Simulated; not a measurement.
## From PBEsol to G0W0: PtSeS (1T monolayer)

Wanted: the gap of PtSeS (1T monolayer) with a many-body correction, and the time that it takes.

Main program and level: unnamed code; PBEsol, then G0W0 on it, plane waves, PAW.

## 1. Starting point

The cell holds 3 atoms: 1 Pt, 1 S and 1 Se. Cell: a = 3.587 Å, b = 3.587 Å, c = 28.300 Å, α = 90.0°, β = 90.0°, γ = 120.0°. Vacuum lies along c.

The structure was relaxed with PBEsol-D3(BJ). The runs that relaxed it are not among those shown. Spin-orbit coupling is left out unless a step names it. The Coulomb interaction is cut off across the vacuum.

The logs state that the PAW files were generated under PBE.

## 2. The PBEsol band structure

Levels along a band path and on the mesh show where this functional puts the band edges.

This step: DFT, PBEsol, plane waves, PAW; PAW set soft_1.

The input, input.yaml:

```yaml
crystal:
  lattice:
    - [3.5870640191, 0.0, 0.0]
    - [-1.7935320096, 3.1064885656, 0.0]
    - [0.0, 0.0, 28.3]
  atoms:
    - { symbol: Pt, position: [0.0, 0.0, 0.5024063842] }
    - { symbol: S, position: [0.3333333333, 0.6666666667, 0.5449503135] }
    - { symbol: Se, position: [0.6666666667, 0.3333333333, 0.4550496865] }
  periodic: [true, true, false]
kpoints:
  mp_grid: { grid: [6, 6, 1] }
  band_path:
    path:
      - [0, 0, 0]
      - [0.5, 0, 0]
      - [0.3333333333333, 0.3333333333333, 0]
      - [0, 0, 0]
    npoints: 10
hamiltonian:
  xc: pbesol
  pseudopotentials: { kind: paw, paw: { folder: soft_1 }, xc_functional: pbe }
scf:
  occupations: { method: fermi_dirac, width: 0.02 }
  n_extra_bands: 5
output:
  eigenvalues: true
  write_density: true
  write_potential: true
  elf: true
  volumetric_format: npy
```

The run is started by

```sh
$ dft run input.yaml --threads 4 --pin off --max-ram 17510MiB --backend cpu --events-out ev --progress --plain --runs-dir out
```

Numbers of over 12 decimals in the logs are rounded to 6 here.

The program printed:

```text
scf.n_extra_bands = 5 over 20 filled bands (N_el = 40.0): the run solves 25 bands
Engine: dft, aarch64-unknown-linux-gnu
Pseudopotentials: kind: paw
Pseudopotential: Pt, paw, valence charge 18, recommended cutoff 420 eV (normal), soft_1/Pt.paw
Pseudopotential: S, paw, valence charge 6, recommended cutoff 420 eV (normal), soft_1/S.paw
Pseudopotential: Se, paw, valence charge 16, recommended cutoff 420 eV (normal), soft_1/Se.paw
Functional definition: PBEsol
  exchange = pbesol_x
  correlation = pbesol_c
Crystal: 3 atoms, lattice volume = 315.352 Å³
Basis set: ecut = 420 eV, 6065 PW (Γ)
Bands: 25, of which v1, the nominal top of the filled ones, is band 20 counted from 1 (19 counted from 0)
Symmetry: 6 space group operations
Space group: P3m1 (ITA 156), of the structure as read, at distance tolerance 6.8e-5 Å
k-points: 7 of 36 (time reversal used)
Non-local potential: Pt, projectors of the file, l = 0: 3, l = 1: 2, l = 2: 2, l = 3: 1
Non-local potential: S, projectors of the file, l = 0: 2, l = 1: 2, l = 2: 1
Non-local potential: Se, projectors of the file, l = 0: 2, l = 1: 2, l = 2: 3, l = 3: 1
PAW form: soft (Blöchl's): semilocal exchange-correlation on the pseudo side does not see the compensation charge
PAW frozen core: Pt, regenerated for the run's functional, and the local potential with it (the file was generated under x = pbe(κ = 0.804, μ = 0.219515), c = pbe(β = 0.066725))
PAW frozen core: S, regenerated for the run's functional, and the local potential with it (the file was generated under x = pbe(κ = 0.804, μ = 0.219515), c = pbe(β = 0.066725))
PAW frozen core: Se, regenerated for the run's functional, and the local potential with it (the file was generated under x = pbe(κ = 0.804, μ = 0.219515), c = pbe(β = 0.066725))
PAW one-centre angular grid: Pt, 590 points (default); XC on 64 Gauss nodes
PAW one-centre angular grid: S, 110 points (default); XC on 64 Gauss nodes
PAW one-centre angular grid: Se, 590 points (default); XC on 64 Gauss nodes
Initial density: superposition of atomic densities (neutral atoms: chi_scale 0, normalization atom)
Initial wavefunctions: pseudopotential atomic-orbital guess
Functional: x = pbesol(κ = 0.804, μ = 0.123457), c = pbesol(β = 0.046)
SCF iter   1: F=—  HF=-18696.714194 eV  |F-HF|=—  |Δ(HF+E_count)|=         —  Δρ=3.92e-2  dr2=5.67e0  ethr=3.10e-3  ⟨swp⟩=16.0  Hψ=1447  notcnv=0
preconditioner: auto → none  [insulator: Δε(μ)=1.914 eV  Ē_g=9.755 eV  σ=0.020 eV  W_gap=1.00  n_scr=16 (ndim 8)  ℏωp=9.8 eV  f_vac=0.777  D(μ)=0.00/eV (n_scr^D=0)  ε∞_Penn≈2.0]
SCF iter   2: F=—  HF=-18697.884200 eV  |F-HF|=—  |Δ(HF+E_count)|=    1.17e0  Δρ=4.06e-2  dr2=1.50e1  ethr=3.10e-3  ⟨swp⟩=5.3  Hψ=576  notcnv=0  defer=7  recentre
SCF iter   3: F=—  HF=-18695.990698 eV  |F-HF|=—  |Δ(HF+E_count)|=    1.89e0  Δρ=1.59e-2  dr2=3.99e0  ethr=3.10e-3  ⟨swp⟩=5.7  Hψ=549  notcnv=0  defer=6
SCF iter   4: F=—  HF=-18695.622901 eV  |F-HF|=—  |Δ(HF+E_count)|=   3.68e-1  Δρ=1.11e-2  dr2=1.37e-1  ethr=3.10e-3  ⟨swp⟩=4.0  Hψ=352  notcnv=0  defer=7
SCF iter   5: F=—  HF=-18695.619266 eV  |F-HF|=—  |Δ(HF+E_count)|=   3.64e-3  Δρ=3.23e-3  dr2=2.74e-1  ethr=3.41e-4  ⟨swp⟩=5.4  Hψ=423  notcnv=0  defer=7
SCF iter   6: F=—  HF=-18695.595569 eV  |F-HF|=—  |Δ(HF+E_count)|=   2.37e-2  Δρ=1.01e-3  dr2=4.19e-3  ethr=3.41e-4  ⟨swp⟩=4.1  Hψ=313  notcnv=0  defer=7
SCF iter   7: F=—  HF=-18695.595421 eV  |F-HF|=—  |Δ(HF+E_count)|=   1.48e-4  Δρ=2.95e-4  dr2=9.89e-4  ethr=1.05e-5  ⟨swp⟩=3.1  Hψ=410  notcnv=0  defer=7
SCF iter   8: F=—  HF=-18695.595346 eV  |F-HF|=—  |Δ(HF+E_count)|=   7.53e-5  Δρ=1.33e-4  dr2=1.20e-4  ethr=2.47e-6  ⟨swp⟩=3.0  Hψ=284  notcnv=0  defer=7
SCF iter   9: F=—  HF=-18695.595334 eV  |F-HF|=—  |Δ(HF+E_count)|=   1.26e-5  Δρ=7.30e-5  dr2=5.02e-5  ethr=3.00e-7  ⟨swp⟩=2.7  Hψ=281  notcnv=0  defer=7
SCF iter  10: F=—  HF=-18695.595438 eV  |F-HF|=—  |Δ(HF+E_count)|=   1.04e-4  Δρ=2.20e-5  dr2=2.71e-6  ethr=1.26e-7  ⟨swp⟩=1.6  Hψ=222  notcnv=0  defer=7
SCF iter  11: F=—  HF=-18695.595438 eV  |F-HF|=—  |Δ(HF+E_count)|=   2.53e-7  Δρ=5.53e-6  dr2=1.24e-7  ethr=6.77e-9  ⟨swp⟩=3.1  Hψ=325  notcnv=0  defer=7
SCF iter  12: F=-18695.595438 eV  HF=-18695.595438 eV  |F-HF|=6.32e-8  |Δ(HF+E_count)|=   4.17e-9  Δρ=2.30e-6  dr2=6.78e-8  ethr=2.50e-10  ⟨swp⟩=17.9  Hψ=781  notcnv=0
SCF 1 converged in 12 iterations: F = -18695.595438 eV  dr2 = 6.78e-8
  greatest PAW one-centre occupation: 1.000 electrons in one spin orbital (limit 2), on the Pt atom at site 0 (counted from 0), in its partial waves of l = 0
NSCF: frozen V_eff on 31 k-points
WARN: The output density's exchange-correlation potential varies sharply where the density is thin. Do not read a vacuum level from v_tot or v_xc, or from such a field of the output density. On a cell that repeats whose density bears no net charge and no dipole along the vacuum's axis use v_es (v_loc + v_h of the components); under efield.dipole_correction with no amplitude use v_es + v_field, which holds any externa [...]
SCF converged after 12 iterations
Free energy (F): -18695.595438 eV
Harris-Foulkes:  -18695.595438 eV  (|F-HF|=6.32e-8)
Internal energy: -18695.595438 eV  (E = F + TS)
E sigma→0 (E₀):  -18695.595438 eV
Fermi energy:    -5.126449 eV
--- Per-component energies (eV) ---
  E_band       = -1335.152248
  E_kinetic    = 812.306321
  E_local      = -81399.350041  (includes V_loc(G=0)·N_el)
  E_nonlocal   = -111.216223
  E_hartree    = 40162.992894
  E_xc         = -403.312322
  E_vxc        = -443.414563  (∫ρ·V_xc dr)
  E_paw        = -12024.504271  (= ΣΔE_a)
  E_vpaw       = -519.464313  (= ΣTr[D̂ρ^β])
  E_aug_tail   = 0.000759  (compensation charges beyond the density's cutoff)
  E_ewald      = 34266.130014
  E_core_change = 1.357432  (= ΣΔE_core)
  E_smearing   = -0.000000  (= −TS)
  E_closure    = 0.000000  (closes the sum)
  Σ components = -18695.595438   (vs F -18695.595438, Δ=0.00e0)
--- Band table (eV; the first three rows and the last of 7) ---
  k-point 0: bands = [... 16 lower, -7.2507, -6.6251, -6.0954, -6.0954, -2.7779, -2.7779, -1.1242 (-1.1250°), -0.3900, ... 1 higher]
  k-point 1: bands = [... 16 lower, -7.9381, -6.4575, -6.1016, -5.9911, -4.1437, -3.1442, -0.4658 (-0.4688°), 0.2782, ... 1 higher]
  k-point 2: bands = [... 16 lower, -8.3341, -7.3784, -6.8521, -6.5353, -3.9951, -3.1993, -0.6779, 0.8175, ... 1 higher]
  k-point 6: bands = [... 16 lower, -8.7888, -8.2812, -7.0203, -6.7428, -4.2948, -3.7673, 0.4673, 2.4642, ... 1 higher]
  ° read free of the cell's end (the report's vacuum.weakly_bound_levels)
```

It took 5.5 s on 4 threads of Arm Neoverse V1, shared host; peak memory 0.56 GiB.

This step gave:

```
filled bands                    : 20
gap                             : 1.555 eV
valence top at                  : k = (0.133, 0.133, 0.000)
conduction bottom at            : k = (0.250, 0.000, 0.000)
least direct gap                : 1.672 eV
cell height                     : 28.3 Å
thickness between outer atoms   : 2.544 Å
ionisation potential (top face) : 6.333 eV
electron affinity (top face)    : 4.777 eV
```

Over mesh and path the gap is 1.555 eV, from k = (0.133, 0.133, 0.000) to k = (0.250, 0.000, 0.000). The least direct gap found is 1.672 eV, at k = (0.200, 0.000, 0.000). On the 6×6×1 mesh alone the same run gives 1.696 eV, so that mesh misses an edge of PBEsol: 1.696 − 1.555 = +0.141 eV. The program's warnings for this run: xc potential rough in thin density.

Electronic bands along the path, in eV, zero at the top of the highest nominally filled band:

```
  point  band 17  band 18  band 19  band 20  band 21  band 22  band 23  band 24
      Γ    -1.28    -0.65    -0.12    -0.12     3.20     3.20     4.85     5.58
halfway    -2.27    -0.65    -0.38    -0.22     1.56     2.72     5.82     6.19
      M    -2.40    -1.96    -1.96    -1.47     2.68     2.91     5.03     6.31
halfway    -2.57    -2.29    -1.34    -0.86     2.03     2.52     5.82     7.50
      K    -2.82    -2.31    -1.05    -0.77     1.68     2.21     6.44     8.44
halfway    -2.30    -0.94    -0.68    -0.02     1.85     2.05     6.35     6.76
      Γ    -1.28    -0.65    -0.12    -0.12     3.20     3.20     4.85     5.58
```

Electrostatic potential energy in the ca plane at fractional y = 0.000, with atoms of Pt within 0.2 Å of it. With pseudopotentials it is smooth inside the atoms' cores, unlike the true potential.

Values in eV, 5 rows by 16 columns, each cell a mean:
```
  0   0   0   0  -1  -2 -15 -46 -20  -1   0   0   0   0   0   0
  0   0   0   0  -1  -4  -7 -12  -7  -2   0   0   0   0   0   0
  0   0   0   0  -1  -5  -9  -4  -7  -3   0   0   0   0   0   0
  0   0   0   0  -1  -3  -8 -22  -9  -2   0   0   0   0   0   0
  0   0   0   0  -1  -1 -18 -48 -24  -1   0   0   0   0   0   0
```
Columns run along c (16.0 Å, from fractional 0.24 to 0.81 of the cell; values clipped at the 3rd and 97th percentile), rows up along a (3.6 Å). Atoms in or near the plane, at fractional coordinates: Pt at (0.50, 0.00).

Valence density in the ca plane at fractional y = 0.000, with atoms of Pt within 0.2 Å of it. It is the smooth field of the valence electrons, not physical close to the nuclei.

Values in units of 1e0 e/Å³, 5 rows by 16 columns, each cell a mean:
```
0.0 0.0 0.0 0.0 0.0 0.1 0.8 6.0 1.3 0.1 0.0 0.0 0.0 0.0 0.0 0.0
0.0 0.0 0.0 0.0 0.0 0.1 0.4 0.6 0.4 0.1 0.0 0.0 0.0 0.0 0.0 0.0
0.0 0.0 0.0 0.0 0.0 0.2 0.4 0.2 0.3 0.2 0.0 0.0 0.0 0.0 0.0 0.0
0.0 0.0 0.0 0.0 0.0 0.1 0.4 1.3 0.4 0.1 0.0 0.0 0.0 0.0 0.0 0.0
0.0 0.0 0.0 0.0 0.0 0.1 1.1 8.1 1.8 0.1 0.0 0.0 0.0 0.0 0.0 0.0
```
Columns run along c (16.0 Å, from fractional 0.24 to 0.81 of the cell), rows up along a (3.6 Å). Atoms in or near the plane, at fractional coordinates: Pt at (0.50, 0.00).

## 3. One-shot GW

G0W0 replaces the xc potential by a self-energy built once from the orbitals of the start. Levels are corrected in the window of bands that the input names, at points of the mesh.

This step: G0W0 on PBEsol, plane waves, PAW; PAW set soft_1.

input.yaml, the sections that differ from step 2:

```yaml
kpoints:
  mp_grid: { grid: [6, 6, 1] }
scf:
  occupations: { method: fixed }
  convergence: { dr2_threshold: 1.0e-10 }
gw:
  n_empty_bands: 465
  ecut_chi: 75.0
  qp_bands: [v2, c2]
  qp_kpoints: band_edges
  screening: { model: contour_deformation }
# crystal, hamiltonian: as in step 2
# output: removed
```

The program printed:

```text
[...]
Crystal: 3 atoms, lattice volume = 315.352 Å³
Basis set: ecut = 420 eV, 6065 PW (Γ)
Bands: 24, of which v1, the nominal top of the filled ones, is band 20 counted from 1 (19 counted from 0)
Symmetry: 6 space group operations
[...]
k-points: 7 of 36 (time reversal used)
[...]
SCF iter   1: F=—  HF=-18696.714873 eV  |F-HF|=—  |Δ(HF+E_count)|=         —  Δρ=3.90e-2  dr2=5.60e0  ethr=3.10e-3  ⟨swp⟩=7.0  Hψ=894  notcnv=0  defer=14
[...]
SCF iter  15: F=-18695.595438 eV  HF=-18695.595438 eV  |F-HF|=6.18e-11  |Δ(HF+E_count)|=  6.18e-11  Δρ=5.23e-8  dr2=1.05e-11  ethr=1.00e-12  ⟨swp⟩=14.9  Hψ=1189  notcnv=0
SCF 1 converged in 15 iterations: F = -18695.595438 eV  dr2 = 1.05e-11
[...]
NSCF: frozen V_eff on 7 k-points
G₀W₀ screening: q 1/7
[... further progress lines ...]
SCF converged after 15 iterations
Free energy (F): -18695.595438 eV
[...]
Internal energy: -18695.595438 eV  (E = F + TS)
E sigma→0 (E₀):  -18695.595438 eV
Fermi energy:    -5.991149 eV
[...]
--- Band table (eV; the first three rows and the last of 7) ---
  k-point 0: bands = [... 16 lower, -7.2507, -6.6252, -6.0954, -6.0954, -2.7779, -2.7779, -1.1241, -0.3900]
  k-point 1: bands = [... 16 lower, -7.9381, -6.4575, -6.1016, -5.9911, -4.1437, -3.1442, -0.4657, 0.2781]
  k-point 2: bands = [... 16 lower, -8.3341, -7.3784, -6.8521, -6.5353, -3.9951, -3.1993, -0.6779, 0.8177]
  k-point 6: bands = [... 16 lower, -8.7889, -8.2812, -7.0203, -6.7429, -4.2948, -3.7673, 0.4673, 2.4643]
--- G₀W₀: contour deformation, 7 samples at zero and on the imaginary axis and 1 off it, 36 q-points, 465 empty bands' worth ---
  eigenvalues of the whole cell's RPA ε∞ on this k-mesh (on a slab, of 1 + 4πα/V) = 1.1581, 3.9163, 3.9163; static W/v taken at q = 0 is 0.474338
  bands read: the sum over 485 bands ends inside a degenerate multiplet in 1 slot, whose members it reads at an even weight; the widest, k=0: bands 485 to 486 (counted from 1) at 1/2 each
  gw.qp_kpoints: band_edges: 6 of 7 stored k-points solved, in 1 pass; an edge of the gap read off the rows below is read off those points alone
    valence top: of the k-points left out ik 3 came nearest to being solved in a further pass, in band 20 (counted from 1, as in the quasiparticle table): it holds the edge there only if its correction is more favourable than any solved in that band by at least 1.407 eV; those differ by 0.059 eV
    conduction bottom: of the k-points left out ik 3 came nearest to being solved in a further pass, in band 21 (counted from 1, as in the quasiparticle table): it holds the edge there only if its correction is more favourable than any solved in that band by at least 0.993 eV; those differ by 0.031 eV
    ik  band        ε_KS         Σx   Σc(E_QP)       V_xc       Z   E_QP_lin       E_QP  E_QP is
     0    19     -6.0954   -18.1267     1.3959   -16.4487  0.7145    -6.3803    -6.3775  root
     0    20     -6.0954   -18.1267     1.3959   -16.4487  0.7145    -6.3803    -6.3775  root
     0    21     -2.7779   -16.8881    -3.2038   -20.7541  0.6805    -2.0937    -2.1157  root
     0    22     -2.7779   -16.8881    -3.2038   -20.7541  0.6805    -2.0937    -2.1157  root
     1    19     -6.1016   -20.0203     1.7950   -17.9403  0.7158    -6.3895    -6.3866  root
     1    20     -5.9911   -21.2202     2.2749   -18.6191  0.7067    -6.3215    -6.3173  root
     1    21     -4.1437   -16.1094    -2.6891   -19.4358  0.7254    -3.4909    -3.5064  root
     1    22     -3.1442   -16.2874    -3.2073   -20.1594  0.6965    -2.4459    -2.4795  root
     2    19     -6.8521   -22.0765     2.5146   -19.2587  0.7059    -7.1594    -7.1553  root
     2    20     -6.5353   -21.5284     2.5741   -18.6136  0.6977    -6.8813    -6.8760  root
     2    21     -3.9951   -16.4489    -2.8201   -19.9018  0.7187    -3.3459    -3.3623  root
     2    22     -3.1993   -16.2787    -3.2840   -20.2326  0.6949    -2.4976    -2.5293  root
     4    19     -6.6560   -24.0333     2.9903   -20.7260  0.7023    -6.9773    -6.9729  root
     4    20     -5.9973   -20.5090     2.1174   -18.0613  0.7092    -6.3317    -6.3276  root
     4    21     -4.1280   -15.2699    -2.8758   -18.7806  0.7220    -3.4772    -3.4931  root
     4    22     -3.9231   -16.2163    -3.0057   -19.8842  0.7175    -3.2420    -3.2608  root
     5    19     -7.4422   -22.3211     3.0656   -18.9198  0.6769    -7.7835    -7.7779  root
     5    20     -6.5405   -23.0068     2.7728   -19.9139  0.7021    -6.8650    -6.8606  root
     5    21     -4.0743   -15.7822    -2.8812   -19.2944  0.7183    -3.4272    -3.4434  root
     5    22     -3.4390   -16.7733    -3.3449   -20.8074  0.7017    -2.7226    -2.7497  root
     6    19     -7.0203   -25.4131     3.3801   -21.7139  0.6987    -7.3440    -7.3393  root
     6    20     -6.7429   -25.4805     3.4339   -21.7329  0.6934    -7.0613    -7.0566  root
     6    21     -4.2948   -15.8805    -2.9587   -19.4798  0.7181    -3.6379    -3.6542  root
     6    22     -3.7673   -16.0198    -3.1823   -19.8800  0.7129    -3.0685    -3.0895  root
```

Elapsed: 5 min, on 4 threads; peak memory 4.7 GiB.

This step gave:

```
bands summed                                    : 485
plane waves in the screening matrix             : 501
q-points in the mesh                            : 36
G0W0 gap over the corrected points              : 2.663 eV
k of the valence top                            : 0, 0.1667, 0
k of the conduction bottom                      : 0.3333, 0.3333, 0
starting gap on the mesh                        : 1.696 eV
Z at the valence top                            : 0.7067
Z at the conduction bottom                      : 0.7181
least direct G0W0 gap over the corrected points : 2.811 eV
```

Over 6 of 7 irreducible mesh points the G0W0 gap is 2.663 eV, from k = (0.000, 0.167, 0.000) to k = (0.333, 0.333, 0.000). The PBEsol gap of this run on the mesh is 1.696 eV. The two states that bound the G0W0 gap lie that far apart at the start, so the correction of the gap is 2.663 − 1.696 = +0.967 eV.

Labels follow the order of the start: v1 is the top filled band, c1 the lowest empty one; levels that stay degenerate share a row, the window can cut a multiplet, doubted levels are not marked in this list, bands outside the window were not corrected, and the list may be a part of the corrected levels. The levels before and after the correction (eV, zero at the valence-band top of each column):

```csv
,conduction bottom,valence top
Kohn-Sham,1.70,0.00
G0W0,2.66,0.00
```

```csv
,level,occupation,energy (eV)
Kohn-Sham,(0 0.167 0) v2,2,-0.110
Kohn-Sham,(0 0.167 0) v1,2,0.000
Kohn-Sham,(0 0.167 0) c1,0,1.847
Kohn-Sham,(0 0.167 0) c2,0,2.847
Kohn-Sham,(0.333 0.333 0) v2,2,-1.029
Kohn-Sham,(0.333 0.333 0) v1,2,-0.752
Kohn-Sham,(0.333 0.333 0) c1,0,1.696
Kohn-Sham,(0.333 0.333 0) c2,0,2.224
G0W0,(0 0.167 0) v2,2,-0.069
G0W0,(0 0.167 0) v1,2,0.000
G0W0,(0 0.167 0) c1,0,2.811
G0W0,(0 0.167 0) c2,0,3.838
G0W0,(0.333 0.333 0) v2,2,-1.022
G0W0,(0.333 0.333 0) v1,2,-0.739
G0W0,(0.333 0.333 0) c1,0,2.663
G0W0,(0.333 0.333 0) c2,0,3.228
```

The parts of the quasiparticle energy for the two states that bound the G0W0 gap, in eV on the run's own scale (QP = start + Σx + Σc − Vxc, with Σc at the quasiparticle energy):

```csv
edge,k,band,start,Σx,Σc,Vxc,Z,QP
valence top,"(0.000, 0.167, 0.000)",20,−5.991,−21.220,2.275,−18.619,0.707,−6.317
conduction bottom,"(0.333, 0.333, 0.000)",21,−4.295,−15.880,−2.959,−19.480,0.718,−3.654
```

[end of part 1 of 2]

[Paths, hosts, dates, memory and timing lines, banners, echoed tables and standing remarks are left out of the program output.]

[Logs are printed without paths, hosts, clocks, repeated set-up lines and the standing remarks that a program may print on its own settings, such as how far it seeks lower states.]

[Runs of the session that timed out or met a known fault of the program may be left out.]

[Cells called generated may have been cut or substituted from an entry of the Crystallography Open Database or the Materials Project.]

[Hosts, paths, dates, database ids (printed as entryN), source tags and the programs' standing remarks are cut or masked in the printed files.]
